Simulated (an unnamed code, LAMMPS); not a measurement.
# Molecular dynamics of liquid aqueous KCl at 289 K (120 atoms), part 2 of 2

How do the atoms of liquid aqueous KCl at 289 K (120 atoms) move, and what local order do they keep?

unnamed code; Kohn-Sham DFT, revPBE, PAW (set soft_2), plane waves.

The cell: 38 O, 76 H, 3 K and 3 Cl. The network of contacts between molecules at the start is that of the classical potential that made the cell. The functional has no dispersion term. The density was typed from a rule of thumb and may lie off the real one at this temperature. Only the Γ point is sampled, in a cell whose shortest periodic width is 11 Å.

So far, density (g/cm³): step 5 (distances and neighbours late in the run) 1.17.

## 6. Single point at the last frame

The last frame is solved again with fuller output, to read the electronic structure of a thermally displaced geometry.

File input.yaml:

```yaml
crystal:
  lattice:
    - [10.881, 0.0, 0.0]
    - [0.0, 10.881, 0.0]
    - [0.0, 0.0, 10.881]
  atoms:
    - { symbol: O, position: [0.36004, 0.41437, 0.72773] }
    - { symbol: H, position: [0.38847, 0.47488, 0.6679] }
    - { symbol: H, position: [0.38408, 0.33387, 0.68531] }
    - { symbol: O, position: [0.36198, 0.92502, 0.36934] }
    - { symbol: H, position: [0.38833, 0.90835, 0.28377] }
    - { symbol: H, position: [0.29372, 0.98374, 0.35977] }
    - { symbol: O, position: [0.75591, 0.34037, 0.35137] }
    - { symbol: H, position: [0.80048, 0.30255, 0.41823] }
    - { symbol: H, position: [0.8176, 0.30768, 0.28873] }
    - { symbol: O, position: [0.83163, 0.14716, 0.97706] }
    - { symbol: H, position: [0.83507, 0.17216, 0.89324] }
    - { symbol: H, position: [0.87804, 0.06822, 0.9803] }
    - { symbol: O, position: [0.1803, 0.13144, 0.04384] }
    - { symbol: H, position: [0.19316, 0.12967, 0.13188] }
    - { symbol: H, position: [0.16658, 0.04503, 0.01916] }
    - { symbol: O, position: [0.56445, 0.74237, 0.68094] }
    - { symbol: H, position: [0.63915, 0.74621, 0.72903] }
    - { symbol: H, position: [0.5635, 0.66417, 0.63849] }
    - { symbol: O, position: [0.76347, 0.89459, 0.78577] }
    - { symbol: H, position: [0.81652, 0.84794, 0.73362] }
    - { symbol: H, position: [0.79903, 0.87266, 0.86715] }
    - { symbol: O, position: [0.17623, 0.09331, 0.32339] }
    - { symbol: H, position: [0.16883, 0.16269, 0.37672] }
    - { symbol: H, position: [0.09165, 0.06352, 0.31255] }
    - { symbol: O, position: [0.55996, 0.15595, 0.11754] }
    - { symbol: H, position: [0.57891, 0.21862, 0.05544] }
    - { symbol: H, position: [0.55923, 0.07511, 0.07472] }
    - { symbol: O, position: [0.93385, 0.27336, 0.17099] }
    - { symbol: H, position: [0.00315, 0.32092, 0.13698] }
    - { symbol: H, position: [0.90265, 0.23551, 0.09221] }
    - { symbol: O, position: [0.05789, 0.27739, 0.71543] }
    - { symbol: H, position: [0.11982, 0.22718, 0.67769] }
    - { symbol: H, position: [0.98172, 0.23084, 0.70578] }
    - { symbol: O, position: [0.59565, 0.33663, 0.91269] }
    - { symbol: H, position: [0.51419, 0.32748, 0.88069] }
    - { symbol: H, position: [0.64493, 0.2938, 0.85348] }
    - { symbol: O, position: [0.08699, 0.74068, 0.3096] }
    - { symbol: H, position: [0.06567, 0.65732, 0.3151] }
    - { symbol: H, position: [0.1411, 0.73751, 0.23993] }
    - { symbol: O, position: [0.58054, 0.07079, 0.72043] }
    - { symbol: H, position: [0.63227, 0.01111, 0.76625] }
    - { symbol: H, position: [0.63459, 0.13833, 0.70044] }
    - { symbol: O, position: [0.10613, 0.48802, 0.17055] }
    - { symbol: H, position: [0.04228, 0.54602, 0.14272] }
    - { symbol: H, position: [0.1643, 0.52044, 0.11141] }
    - { symbol: O, position: [0.37096, 0.77893, 0.8474] }
    - { symbol: H, position: [0.43697, 0.82015, 0.89303] }
    - { symbol: H, position: [0.40049, 0.76276, 0.76506] }
    - { symbol: O, position: [0.42662, 0.18838, 0.56906] }
    - { symbol: H, position: [0.45323, 0.18271, 0.48076] }
    - { symbol: H, position: [0.47295, 0.12707, 0.61812] }
    - { symbol: O, position: [0.83962, 0.98469, 0.52709] }
    - { symbol: H, position: [0.82202, 0.05728, 0.57256] }
    - { symbol: H, position: [0.84883, 0.01122, 0.44092] }
    - { symbol: O, position: [0.87959, 0.71126, 0.62705] }
    - { symbol: H, position: [0.85813, 0.7104, 0.54069] }
    - { symbol: H, position: [0.84622, 0.63972, 0.66911] }
    - { symbol: O, position: [0.8763, 0.56948, 0.37007] }
    - { symbol: H, position: [0.83046, 0.48648, 0.36693] }
    - { symbol: H, position: [0.89182, 0.58707, 0.28356] }
    - { symbol: O, position: [0.42678, 0.42392, 0.34226] }
    - { symbol: H, position: [0.42625, 0.50321, 0.29544] }
    - { symbol: H, position: [0.33683, 0.40854, 0.35759] }
    - { symbol: O, position: [0.5795, 0.14743, 0.38254] }
    - { symbol: H, position: [0.58212, 0.14426, 0.29197] }
    - { symbol: H, position: [0.62683, 0.22505, 0.39822] }
    - { symbol: O, position: [0.36208, 0.14159, 0.84488] }
    - { symbol: H, position: [0.34492, 0.11493, 0.92867] }
    - { symbol: H, position: [0.4468, 0.10851, 0.82268] }
    - { symbol: O, position: [0.58711, 0.52258, 0.52234] }
    - { symbol: H, position: [0.51178, 0.50443, 0.47429] }
    - { symbol: H, position: [0.61876, 0.44295, 0.54059] }
    - { symbol: O, position: [0.36903, 0.32959, 0.11194] }
    - { symbol: H, position: [0.40948, 0.36151, 0.18952] }
    - { symbol: H, position: [0.41195, 0.25213, 0.10127] }
    - { symbol: O, position: [0.07147, 0.50535, 0.51753] }
    - { symbol: H, position: [0.00336, 0.53387, 0.46275] }
    - { symbol: H, position: [0.06081, 0.43191, 0.56738] }
    [... 36 atom lines left out ...]
    - { symbol: K, position: [0.20773, 0.33426, 0.91609] }
    - { symbol: K, position: [0.58947, 0.92969, 0.50176] }
    - { symbol: K, position: [0.09487, 0.84044, 0.5622] }
    - { symbol: Cl, position: [0.9312, 0.87855, 0.04296] }
    - { symbol: Cl, position: [0.76732, 0.24532, 0.65256] }
    - { symbol: Cl, position: [0.4786, 0.72478, 0.15973] }
kpoints:
  mp_grid: { grid: [1, 1, 1] }
hamiltonian:
  xc: revpbe
scf:
  occupations: { method: fixed }
output:
  forces: true
  stress: true
  populations: true
  dos:
    method: { smearing: { sigma: 0.1 } }
    de: 0.1
    projected: { site_lists: { Cl: [Cl], H: [H], K: [K], O: [O] } }
  eigenvalues: true
  write_density: true
  write_potential: true
  volumetric_format: npy
  elf: true
```

Started as:

```bash
> dft run input.yaml --threads 4 --pin off --max-ram 8192MiB --backend cpu --events-out ev --progress --plain --runs-dir out
```

It took 18 s on 4 threads of Arm Neoverse V2, shared host; peak memory 1.4 GiB; 69 s of CPU time.

Numbers from this run:

```yaml
free_energy: -30720.4218 eV
free_energy_per_atom: -256.0035 eV/atom
scf_cycles: 9
pressure: 1.646 GPa
r_m_s_force_component: 0.6457 eV/Å
longest_force: 2.549 eV/Å
fermi_energy: -1.612 eV
spacing_of_highest_filled_and_lowest_empty_level: 4.521 eV
spilling_of_the_projection: 0.01039
```

Length of the force by element:

```csv
element,coordination,atoms,mean length of the force (eV/Å),spread,least,most
Cl,all,3,0.468,0.226,0.169,0.714
H,all,76,0.848,0.500,0.0491,2.34
K,all,3,0.316,0.126,0.194,0.489
O,all,38,1.32,0.484,0.483,2.55
```

Löwdin charges by element (they lack the spilled electrons, 0.030 e an atom on average):

```csv
element,coordination,atoms,mean charge (e),spread,least,most
Cl,all,3,-0.589,0.0062,-0.597,-0.582
H,all,76,0.390,0.0122,0.355,0.415
K,all,3,0.854,0.0041,0.851,0.859
O,all,38,-0.704,0.023,-0.747,-0.650
```

Density of states as counts of states in windows of 1 eV (from the Fermi level), total and the larger projections:

```csv
from (eV),to (eV),total,O p,H s,Cl p,K p
-14,-13,0.0,0.0,0.0,0.0,0.0
-13,-12,6.0,0.0,0.3,0.0,0.0
-12,-11,6.0,0.0,0.0,0.0,5.9
-11,-10,12.0,0.2,0.0,0.0,11.8
-10,-8,0.0,0.0,0.0,0.0,0.0
-8,-7,17.8,12.2,5.2,0.1,0.0
-7,-6,53.6,37.2,15.2,0.2,0.0
-6,-5,4.6,3.2,1.3,0.0,0.0
-5,-4,10.5,7.9,1.1,0.1,0.0
-4,-3,37.5,29.8,2.7,0.2,0.1
-3,-2,28.0,23.4,1.2,0.2,0.0
-2,-1,38.4,36.7,0.2,0.9,0.0
-1,0,54.9,38.7,0.4,15.2,0.0
0,1,0.7,0.7,0.0,0.0,0.0
1,4,0.0,0.0,0.0,0.0,0.0
4,5,2.0,0.1,1.0,0.0,0.0
```

With fixed occupations the program's Fermi level is the highest filled level; weight inside the gap is the broadening of levels at its edges.

Between -26 and -14 eV lie 76 more states.

The levels nearest the highest filled one (over half full), pooled over k-points and spins:

```csv
level less the highest filled one (eV),occupation
-0.334,2
-0.317,2
-0.289,2
-0.260,2
-0.217,2
0,2
4.52,0
5.84,0
6.05,0
6.21,0
6.33,0
6.37,0
```

ELF in the bc plane at fractional x = 0.190, with atoms of O and H and K within 0.2 Å of it. It is the smooth field of the valence electrons, not physical close to the nuclei.

Ten even steps from '_' (0.00) to '@' (0.96), each cell a mean:
```
..--++++####--..++%%%%%%%%==____..::--====..________..--++++--
==..__..::..__--%%%%##%%%%**..______..::..________..--++##%%%%
%%--__________==%%%%%%%%%%**..____________________::++##****%%
%%==__________..++%%%%%%**::____::----::..________::**%%####%%
++..______________..::::..____..--====--::..______..==**%%%%%%
__::==--________________________--**##**--..________..--++++::
--%%@@%%--____....______________--%%@@%%++..__________________
**%%@@%%++..__::..________________--**++::__________________::
%%##++**##==..__________________________________..::--..____++
@@%%++##%%++..__________________________________..==**==..__++
##%%####++--..______________..::--..______::..__..==**++::__--
::----::..__________________..----..____..--==..__..----..____
________________..::--==++--......______::----::______________
..--====++**::__==######%%%%--__________......________________
++##%%##@@@@++..**@@##++####==..____________________________..
**%%##**%%%%==__++%%##++##**--____________..----::..________..
++%%####%%##::__::++##%%%%**..__________..--==++--..________..
--**%%%%%%**::____..--****::__..::..____..==####++..__________
__::------..______________..--++++--..____--%%%%**..__________
____..--==--______________::++****==..______--==::____________
__..++@@@@%%--____________::++##%%++..________________________
::--**%%%%##++..__________..--++**--......____________________
**%%%%**==####--______________..::--====::..________________..
**@@@@####%%##::__==**++--____..--==++==--..____________..__..
```
Columns run along b (10.9 Å), rows up along c (10.9 Å). Atoms in or near the plane, at fractional coordinates: O at (0.13, 0.04), H at (0.13, 0.13), O at (0.09, 0.32), O at (0.36, 0.37), O at (0.93, 0.87), O at (0.07, 0.61), H at (0.07, 0.70), K at (0.33, 0.92).

Electrostatic potential energy in the bc plane at fractional x = 0.190, with atoms of O and H and K within 0.2 Å of it. With pseudopotentials it is smooth inside the atoms' cores, unlike the true potential.

Ten even steps from '0' (-39 eV) to '9' (5 eV), each cell a mean:
```
9888899973126899999999999999999
9999999840002799999999999998668
9999999850003899999999999984003
9999999986457899999999999984003
9999999998889999999999999999779
9889999999999999987899999999999
8426999999999999985799999999999
8405899999999999998899999999999
7100699999999999999999999889999
7100699999999999999999998888999
9757999999999999999999998878899
9999999999999999999999999888999
9999999999998899999999999999999
9999889999754589999999999999999
9976427996000799999999999999999
9500158996001799999999999999999
9500389999644899999999999999999
9976899999987899999999889999999
9999999999999999999999888999999
9998789999999999999999999999999
9983069999999997589999999999999
9973059999999997479999999999999
8640017999999999899999999999999
7331038998788999999999999999999
```
Columns run along b (10.9 Å; values clipped at the 3rd and 97th percentile), rows up along c (10.9 Å). Atoms in or near the plane, at fractional coordinates: O at (0.13, 0.04), H at (0.13, 0.13), O at (0.09, 0.32), O at (0.36, 0.37), O at (0.93, 0.87), O at (0.07, 0.61), H at (0.07, 0.70), K at (0.33, 0.92).

Mean Löwdin charges: Cl -0.59, H +0.39, K +0.85, O -0.70 e (they miss 1.0 % of the electrons, so they add up to more than the cell's charge). The largest share in the top eV of filled states is O p (71 % of the projected weight), and in the lowest eV of empty states H s (52 % of the projected weight).

A closer look about O97, which bears the longest force: 13 atoms, nearest first, numbered in the order of the input, with positions taken from that point.

```csv
atom,x,y,z,distance (Å),bonds,Löwdin charge (e),Fx,Fy,Fz (eV/Å)
O97,0.00,0.00,0.00,0.00,3,-0.72,-1.13,0.24,2.27
H98,0.64,-0.01,-0.67,0.93,1,0.41,1.16,-0.26,-1.87
H99,-0.86,-0.24,-0.37,0.97,1,0.41,0.08,0.01,-0.19
H87,1.71,0.34,1.71,2.44,1,0.40,0.00,0.01,-0.13
H78,-0.41,-1.74,-2.46,3.04,1,0.40,-0.99,0.12,-0.03
H57,-2.74,0.52,-1.36,3.10,1,0.39,-0.26,-0.62,-0.07
O112,-3.03,-0.78,-0.19,3.13,2,-0.70,0.40,-0.30,-0.02
O76,-0.29,-0.94,-3.01,3.16,2,-0.70,1.05,0.66,0.02
O85,2.04,-0.21,2.44,3.18,3,-0.69,0.30,0.93,0.32
O55,-2.38,1.30,-1.81,3.26,3,-0.72,0.50,1.09,-0.02
K115,1.19,-2.80,1.33,3.32,7,0.85,0.05,0.49,-0.01
H90,0.04,3.15,1.10,3.34,1,0.38,0.62,0.70,-0.14
H114,-2.97,-1.73,-0.43,3.47,1,0.39,-0.39,0.46,0.11
```

The column of bonds counts only the pairs H-O within 1.21 Å, O-K within 3.38 Å; other neighbours, such as metal atoms beside each other in a compound, aren't counted, and periodic images can show an atom twice.

## 7. Another setting: hamiltonian.dispersion = "d4"

Changed here: hamiltonian.dispersion = "d4".

This step: Kohn-Sham DFT, revPBE+D4, PAW (set soft_2), plane waves (unnamed code).

input.yaml, the sections that differ from step 6:

```yaml
hamiltonian:
  xc: revpbe
  dispersion: d4
output:
  forces: true
  stress: true
  populations: true
  dos:
    method: { smearing: { sigma: 0.08 } }
    de: 0.1
    projected: { site_lists: { Cl: [Cl], H: [H], K: [K], O: [O] } }
  eigenvalues: true
# crystal, kpoints, scf: as in step 6
```

Elapsed: 18 s, on 4 threads; peak memory 1.4 GiB.

Geometry and reference: those of the single point at the last frame.

Forces differ from those of the single point at the last frame by 13 meV/Å r.m.s., 2.0 % of their size; the pressure by -1.4 GPa.

## 8. Summary of results

```
mean temperature, second half                                : 290.5 K
temperature swing, second half                               : 16.83 K
slope of the conserved energy against time, by least squares : -0.1118 meV/atom/ps
free energy per atom                                         : -256.0035 eV/atom
pressure                                                     : 1.646 GPa
r.m.s. force component                                       : 0.6457 eV/Å
gap (highest filled to lowest empty level)             : 4.521 eV
wall time of the 4 DFT runs                                  : 33 min
```

Over the second half of 200 fs the temperature averages 291 K with swings of 17 K r.m.s. The conserved energy stays within 0.13 meV/atom, peak to peak. The run spans 0.20 ps, too short for its means to be equilibrium values. The 38 water molecules hold 2.47 hydrogen bonds each to other water on average, with a mean O–O distance of 2.88 Å. The highest filled and lowest empty levels differ by 4.52 eV (at Γ alone); a semilocal functional tends to put such gaps too low. In a disordered cell it changes from sample to sample and from frame to frame.

What to keep in mind: The pressure of 1.6 GPa is that of one thermal frame at a volume set beforehand, without the kinetic term and with the strain of bonds inside molecules.

[Logs are printed without paths, hosts, clocks, repeated set-up lines and the standing remarks that a program may print on its own settings, such as how far it seeks lower states.]

[Hosts, paths, dates, database ids (printed as entryN), source tags and the programs' standing remarks are cut or masked in the printed files.]
